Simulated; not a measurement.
**Stack of Bi2Te3 quintuple layer under bismuthene, shifted by a third of the diagonal in a perpendicular field**

What dipole does a perpendicular field induce in the stack of Bi2Te3 quintuple layer under bismuthene, shifted by a third of the diagonal, and does the gap follow? A positive field points along +c.

Main program and level: unnamed code; plane-wave DFT, PBE-D3(BJ), built-in PAW, in the first sound run; inputs show where later runs differ.

Report form: the programs' logs are mostly left out.

## 1. The structure

The cell holds 7 atoms: 3 Te and 4 Bi. Its edges and angles: a = 4.390 Å, b = 4.390 Å, c = 30.090 Å, α = 90.0°, β = 90.0°, γ = 120.0°. Regions: layer 1: Bi2Te3 quintuple layer, 5 atoms (3 Te and 2 Bi); layer 2: bismuthene, 2 atoms (2 Bi). Vacuum lies along c.

## 2. Relaxing the slab

The starting cell is a guess, so the in-plane lattice and the atoms are relaxed first, with the slab cut off from its images along the normal. The program lengthens the vector along the normal by itself, so c and the volume that it reports differ from the typed ones.

File input.yaml:

```yaml
crystal:
  lattice:
    - [4.39, 0.0, 0.0]
    - [-2.195, 3.8018515226, 0.0]
    - [0.0, 0.0, 30.09]
  atoms:
    - { symbol: Te, position: [0.3333333333, 0.6666666667, 0.2991026919] }
    - { symbol: Bi, position: [0.6666666667, 0.3333333333, 0.3539381854] }
    - { symbol: Te, position: [0.0, 0.0, 0.4187437687] }
    - { symbol: Bi, position: [0.3333333333, 0.6666666667, 0.4835493519] }
    - { symbol: Te, position: [0.6666666667, 0.3333333333, 0.5383848455] }
    - { symbol: Bi, position: [0.0, 0.0, 0.6430707876] }
    - { symbol: Bi, position: [0.6666666667, 0.3333333333, 0.7008973081] }
  periodic: [true, true, false]
kpoints:
  mp_grid: { grid: [12, 12, 1] }
hamiltonian:
  xc: pbe
  dispersion: d3bj
scf:
  occupations: { method: fermi_dirac, width: 0.05 }
  convergence: { dr2_threshold: 1.0e-09 }
relax:
  f_tol: 0.004
  max_steps: 90
  cell: {}
output:
  write_potential: true
  write_density: true
  volumetric_format: npy
```

Launch:

```console
> dft run input.yaml --threads 8 --pin off --max-ram 12288MiB --backend cpu --events-out ev --progress --plain --runs-dir out
```

Wall time 3.9 min (8 threads of Arm Neoverse N1, shared host); peak memory 2.5 GiB; 30 min of CPU time.

Step by step:

```
step  energy less that of the first step (eV)  largest force component (eV/Å)  volume (Å³)
   1                                   0.0000                          0.6647       800.79
   2                                  -0.0981                          0.3234       797.71
   3                                  -0.1262                          0.0955       789.44
   4                                  -0.1318                          0.0324       781.38
   5                                  -0.1322                          0.0132       783.58
   6                                  -0.1322                          0.0016       784.26
  7*                                  -0.1313                          0.0016       784.26
```

Relaxation steps marked * repeat the geometry before them on a plane-wave basis chosen anew for their cell, so energy and pressure can jump there.

The run keeps the 6 symmetry operations that it works with, so distortions that break them were not tested.

```
cell as run  before  after  change
      a (Å)   4.390  4.344  -1.0 %
      b (Å)   4.390  4.344  -1.0 %
```

The atoms that moved most (Å, along periodic axes as changes of fractional coordinates times the final cell, across vacuum about the mean position):

```
atom     dx     dy      dz  length
 Te5  0.000  0.000   0.275   0.275
 Bi7  0.000  0.000  -0.180   0.180
 Bi6  0.000  0.000  -0.171   0.171
 Bi4  0.000  0.000   0.161   0.161
 Te1  0.000  0.000  -0.124   0.124
 Te3  0.000  0.000   0.072   0.072
 Bi2  0.000  0.000  -0.032   0.032
```

This step gave:

| Item | Value |
| --- | --- |
| energy at zero smearing | -70529.6924 eV |

The lattice constant a goes from 4.390 to 4.344 Å.

## 3. Atoms held, field 0

A sawtooth potential applies the field, turning back in the middle of the vacuum. With the dipole correction the typed value is the field outside the slab. The induced dipole is small, so the SCF threshold is tight.

The cell differs from the one that the last finished run ended in (c 47.980 → 30.033 Å).

File input.yaml:

```yaml
crystal:
  lattice:
    - [4.344440175, 0.0, 0.0]
    - [-2.1722200875, 3.7623955568, 0.0]
    - [0.0, 0.0, 30.0334627097]
  atoms:
    - { symbol: Te, position: [0.3333333333, 0.6666666667, 0.2996657457] }
    - { symbol: Bi, position: [0.6666666667, 0.3333333333, 0.3576786016] }
    - { symbol: Te, position: [0.0, 0.0, 0.4260481806] }
    - { symbol: Bi, position: [0.3333333333, 0.6666666667, 0.4939355401] }
    - { symbol: Te, position: [0.6666666667, 0.3333333333, 0.5526700831] }
    - { symbol: Bi, position: [0.0, 0.0, 0.6427047431] }
    - { symbol: Bi, position: [0.6666666667, 0.3333333333, 0.7003342543] }
kpoints:
  mp_grid: { grid: [12, 12, 1] }
  band_path:
    path: [[0, 0, 0], [0.5, 0, 0], [0.33333333, 0.33333333, 0], [0, 0, 0]]
    npoints: 16
hamiltonian:
  xc: pbe
  dispersion: d3bj
scf:
  occupations: { method: fermi_dirac, width: 0.05 }
  convergence: { dr2_threshold: 1.0e-10 }
efield:
  axis: 3
  dipole_correction: true
  ramp_position: 0.97
  ramp_width: 0.06
  amplitude: 0
output:
  dos: { projected: true, e_range: [-6, 5] }
  bader: true
  write_potential: true
  write_density: true
  volumetric_format: npy
  elf: true
```

Elapsed: 54 s, on 8 threads; peak memory 2.3 GiB.

Numbers from this step:

```
energy at zero smearing            : -70529.6952 eV
dipole along the normal            : 0.02751 e·Å
gap along the path                 : 0.2344 eV
smallest direct gap along the path : 0.2887 eV
step between the vacuum levels     : -0.3045 eV
ionisation energy, upper face      : 4.233 eV
electron affinity, upper face      : 3.999 eV
ionisation energy, lower face      : 4.538 eV
gap, the smaller of path and mesh  : 0.2344 eV
```

Running mean over a fixed 2.6 Å (it still follows the layers) of the planar mean; the ramp of the sawtooth is left out. The electron's electrostatic potential energy less the Fermi level by z:

```
z (Å)  electron's electrostatic potential energy less the Fermi level (eV)
    4                                                                 4.39
    5                                                                 4.39
    6                                                                 4.34
    7                                                                 3.52
    8                                                                 1.84
    9                                                                -1.30
   10                                                                -5.29
   11                                                                -5.91
   12                                                                -3.25
   13                                                                -1.49
   14                                                                -4.79
   15                                                                -5.97
   16                                                                -4.07
   17                                                               -0.330
   18                                                                -1.85
   19                                                                -4.45
   20                                                                -8.05
   21                                                                -5.40
   22                                                                -1.85
   23                                                                 2.98
   24                                                                 4.00
   25                                                                 4.08
   26                                                                 4.09
```

The density of states has structure finer than the step of the table below, so its rows give means over 0.2 eV, whole bins alone (the curve runs from -6 to 2.08 eV). Peaks (eV: height): -1.64: 12.3, -1.42: 12.8, -1.29: 11.5, 0.89: 18.8, 1.11: 13.4, 1.22: 13.4, 1.88: 11.0.

Density of states against energy, zero at the Fermi level of the run, which the smearing sets inside the gap; means over each step:

```
energy (eV)  density of states (states/eV a cell)
       -5.6                                     0
       -5.4                                  1.56
       -5.2                                  2.34
       -5.0                                  1.68
       -4.8                                  1.93
       -4.6                                  1.83
       -4.4                                  3.74
       -4.2                                  4.11
       -4.0                                  5.90
       -3.8                                  4.90
       -3.6                                  5.30
       -3.4                                  6.36
       -3.2                                  4.72
       -3.0                                  5.79
       -2.8                                  5.69
       -2.6                                  5.29
       -2.4                                  7.09
       -2.2                                  5.58
       -2.0                                  5.05
       -1.8                                  4.00
       -1.6                                  9.32
       -1.4                                  8.72
       -1.2                                  8.59
       -1.0                                  3.88
       -0.8                                  2.21
       -0.6                                  1.72
       -0.4                                  1.22
       -0.2                                 0.767
        0.0                                8.3e-4
        0.2                                 0.112
        0.4                                 0.773
        0.6                                  3.78
        0.8                                  7.69
        1.0                                  8.23
        1.2                                  8.94
        1.4                                  1.23
        1.6                                  2.80
        1.8                                  6.54
```

Projected DOS per atom over height of the atomic layer and energy from the Fermi level. Layers: Te Bi Te Bi Te Bi Bi from below.

Ten even steps from '_' (0.00 states/eV) to '@' (2.27 states/eV), each cell a mean:
```
::==::::..++--
..::__..__::..
++**__##==::==
==##..%%==..--
__..__..______
______________
__________....
__________::--
--__--__----++
%%..@@..##++##
==__++..==----
==..--::------
**::--::====--
++--::--==--::
==----::==::..
======--++::..
--------++..__
::--------____
__..::::..____
__..::::..____
____....______
______________
```
Columns: height of the atomic layer (Å) from 9 to 21.0 (not evenly spaced); rows upwards: energy from the Fermi level (eV) from -5.96 to 2.05.

Electronic bands along the path, in eV, zero at the Fermi level of the run, which the smearing sets inside the gap:

```
  point  band 51  band 52  band 53  band 54  band 55  band 56  band 57  band 58
      Γ    -1.31    -0.47    -0.20    -0.20     0.09     0.61     0.61     1.22
halfway    -1.43    -1.17    -0.95    -0.77     0.48     1.04     1.09     1.65
      M    -1.78    -1.61    -1.47    -1.38     0.45     0.95     1.15     1.65
halfway    -2.29    -1.49    -1.45    -1.34     0.86     1.05     1.23     1.92
      K    -2.17    -1.71    -1.54    -1.23     0.87     0.95     1.47     1.91
halfway    -1.61    -1.44    -1.17    -0.71     0.78     1.13     1.25     1.82
      Γ    -1.31    -0.47    -0.20    -0.20     0.09     0.61     0.61     1.22
```

Electrostatic potential energy in the ca plane at fractional y = 0.333, with atoms of Bi and Te within 0.2 Å of it. With pseudopotentials it is smooth inside the atoms' cores, unlike the true potential.

Values in eV, 6 rows by 16 columns, each cell a mean:
```
  7   7   7   7   7   7   6   4  -9 -12   3   5   4   3  -7  -6
  7   7   7   7   7   7   6   2 -28 -33  -1   6   6   1  -4  -4
  7   7   7   7   7   7   6   2 -26 -31   0   6   6   2  -7  -6
  7   7   7   7   7   7   5   3  -3  -4   3   4   4   2  -3  -2
  7   7   7   7   7   7   4   0   4   4   3   1   1  -1   4   6
  7   7   7   7   7   7   4   1   3   4   3   2   2   0   4   5
```
Columns run along c (16.0 Å, from fractional 0.06 to 0.60 of the cell; values clipped at the 3rd and 97th percentile), rows up along a (4.3 Å). Atoms in or near the plane, at fractional coordinates: Bi at (0.36, 0.67), Te at (0.55, 0.67).

Valence density in the ca plane at fractional y = 0.333, with atoms of Bi and Te within 0.2 Å of it. It is the smooth field of the valence electrons, not physical close to the nuclei.

Ten steps, logarithmic in the rise over the least value, from '0' (0 e/Å³) to '9' (15 e/Å³), each cell a mean:
```
00000000000000000001111222211111100111122221
00000000000000000000112455421100000011235542
00000000000000000000013677642100000011368874
00000000000000000000024788742100000012379984
00000000000000000000013677631100000011358874
00000000000000000000112355421100000011234432
00000000000000000001111222211111111111122221
00000000000000000011111111111111111111111110
00000000000000000112221100011222211221110000
00000000000000000112221100011222211221110000
00000000000000000011111111111111111111111110
```
Columns run along c (16.0 Å, from fractional 0.06 to 0.60 of the cell), rows up along a (4.3 Å). Atoms in or near the plane, at fractional coordinates: Bi at (0.36, 0.67), Te at (0.55, 0.67).

ELF in the ca plane at fractional y = 0.333, with atoms of Bi and Te within 0.2 Å of it. It is the smooth field of the valence electrons, not physical close to the nuclei.

Values, 6 rows by 16 columns, each cell a mean:
```
0.00 0.00 0.00 0.00 0.00 0.06 0.25 0.35 0.37 0.39 0.29 0.29 0.13 0.35 0.55 0.58
0.00 0.00 0.00 0.00 0.00 0.01 0.04 0.18 0.31 0.29 0.28 0.05 0.05 0.42 0.24 0.30
0.00 0.00 0.00 0.00 0.00 0.01 0.06 0.20 0.34 0.33 0.27 0.07 0.06 0.41 0.32 0.37
0.00 0.00 0.00 0.00 0.01 0.11 0.38 0.45 0.36 0.34 0.33 0.40 0.18 0.32 0.56 0.57
0.00 0.00 0.00 0.00 0.03 0.30 0.65 0.62 0.36 0.15 0.55 0.61 0.33 0.31 0.23 0.15
0.00 0.00 0.00 0.00 0.02 0.26 0.62 0.62 0.35 0.18 0.51 0.58 0.31 0.31 0.32 0.26
```
Columns run along c (16.0 Å, from fractional 0.06 to 0.60 of the cell), rows up along a (4.3 Å). Atoms in or near the plane, at fractional coordinates: Bi at (0.36, 0.67), Te at (0.55, 0.67).

The gap is 0.23 eV, with the valence edge 4.23 eV and the conduction edge 4.00 eV under the upper vacuum level. Spin-orbit coupling, left out in this run, matters for the bands of elements this heavy.

## 4. Single point, field 0.05 V/Å

input.yaml, as its differences from that of step 3:

```diff
@@ -29,6 +29,4 @@
   ramp_width: 0.06
-  amplitude: 0
+  amplitude: 0.05
 output:
-  dos: { projected: true, e_range: [-6, 5] }
-  bader: true
   write_potential: true
@@ -36,2 +34 @@
   volumetric_format: npy
-  elf: true
```

Wall time 51 s (8 threads); peak memory 2.1 GiB.

The dipole is 0.0932 e·Å, 0.0657 e·Å from its value without field, and the gap 0.228 eV.

## 5. Single point, field -0.05 V/Å

input.yaml, as its differences from that of step 4:

```diff
@@ -29,3 +29,3 @@
   ramp_width: 0.06
-  amplitude: 0.05
+  amplitude: -0.05
 output:
```

The job ended after 51 s (8 threads; peak memory 2.1 GiB; 6.5 min of CPU time).

The dipole is -0.0382 e·Å, -0.0657 e·Å from its value without field, and the gap 0.241 eV.

## 6. Single point, field 0.1 V/Å

input.yaml, as its differences from that of step 5:

```diff
@@ -29,3 +29,3 @@
   ramp_width: 0.06
-  amplitude: -0.05
+  amplitude: 0.1
 output:
```

The job ended after 47 s (8 threads; peak memory 2.1 GiB).

The dipole is 0.159 e·Å, 0.131 e·Å from its value without field, and the gap 0.222 eV.

## 7. Single point, field 0.2 V/Å

input.yaml, as its differences from that of step 6:

```diff
@@ -29,3 +29,3 @@
   ramp_width: 0.06
-  amplitude: 0.1
+  amplitude: 0.2
 output:
```

Elapsed: 49 s, on 8 threads; peak memory 2.1 GiB; 6.3 min of CPU time.

The dipole is 0.290 e·Å, 0.263 e·Å from its value without field, and the gap 0.211 eV.

## 8. Single point, field 0.3 V/Å

input.yaml, as its differences from that of step 7:

```diff
@@ -29,4 +29,6 @@
   ramp_width: 0.06
-  amplitude: 0.2
+  amplitude: 0.3
 output:
+  dos: { projected: true, e_range: [-6, 5] }
+  bader: true
   write_potential: true
@@ -34 +36,2 @@
   volumetric_format: npy
+  elf: true
```

It took 58 s on 8 threads; peak memory 2.3 GiB; 7.5 min of CPU time.

The dipole is 0.422 e·Å, 0.394 e·Å from its value without field, and the gap 0.200 eV.

## 9. Response, atoms held

This step: plane-wave DFT, PBE-D3(BJ), built-in PAW; response to a field along the normal, atoms held.

The dipoles give the slope, and the difference of two potentials shows where the field is screened.

Numbers from this step:

* equivalent conductor thickness p/(ε₀AE): 14.55 Å
* distance between the outer atoms: 12.03 Å

Dipole of the cell against applied field:

```
applied field (V/Å)  dipole of the cell (e·Å)
             -0.050                   -0.0382
              0.000                    0.0275
              0.050                    0.0932
              0.100                     0.159
              0.200                     0.290
              0.300                     0.422
```

Local field over the applied field, running mean. From the potentials at -0.05 and 0.05 V/Å; running mean over 2.5 Å. The local field over applied field by z:

z (Å), local field over applied field and a bar from the least value:
```
        5      0.993 ##############################
        6      0.948 #############################
        7      0.755 #######################
        8      0.417 #############
        9      0.116 ####
       10      0.017 #
       11      0.018 #
       12      0.023 #
       13      0.018 #
       14      0.022 #
       15      0.013 #
       16      0.009 #
       17      0.050 ##
       18      0.073 ###
       19      0.029 #
       20     -0.012 
       21      0.059 ##
       22      0.330 ##########
       23      0.675 #####################
       24      0.912 ############################
       25      0.983 ##############################
```

Electrons, planar mean, per unit field. Induced electron density against z:

z (Å), induced electron density (e/Å³ per V/Å) and a bar from the least value:
```
        5    0.00003 ##############
        6    0.00026 ###############
        7    0.00149 ######################
        8    0.00310 ##############################
        9    0.00084 ##################
       10   -0.00001 ##############
       11   -0.00015 #############
       12    0.00024 ###############
       13   -0.00016 #############
       14   -0.00009 ##############
       15    0.00038 ################
       16   -0.00011 ##############
       17   -0.00051 ###########
       18    0.00010 ###############
       19    0.00070 ##################
       20   -0.00016 #############
       21   -0.00057 ###########
       22   -0.00274 
       23   -0.00195 ####
       24   -0.00046 ############
       25   -0.00008 ##############
```

The smaller of the gaps on the path and on the k-mesh, counted as 0 under 0.03 eV. Gap against applied field:

```
applied field (V/Å)  gap (eV)
             -0.050     0.241
              0.000     0.234
              0.050     0.228
              0.100     0.222
              0.200     0.211
              0.300     0.200
```

By hand: between -0.05 and 0.05 V/Å the dipole changes by 0.1315 e·Å, a slope of 1.315 e·Å²/V. A perfect conductor of thickness t has p = ε₀AEt, so t = 180.95 × 1.315 / 16.346 = 14.55 Å (e/ε₀ = 180.95 V·Å, A in Å²).

The induced dipole is that of a conductor 14.55 Å thick.

(Part 1 of 2 ends here.)

[Logs are printed without paths, hosts, clocks, repeated set-up lines and the standing remarks that a program may print on its own settings, such as how far it seeks lower states.]

[Hosts, paths, dates, database ids (printed as entryN), source tags and the programs' standing remarks are cut or masked in the printed files.]

[Maps of the electrostatic potential energy from the program leave out the sawtooth potential of an applied field or a dipole correction, so their vacuum need not be flat; planar profiles and work functions include it.]

[The density of states shown here was stored with 400 of the rows of the run's finer table, so its peaks can read low, often by over a quarter, or be missed, and its means over a window can be off by a tenth or more.]
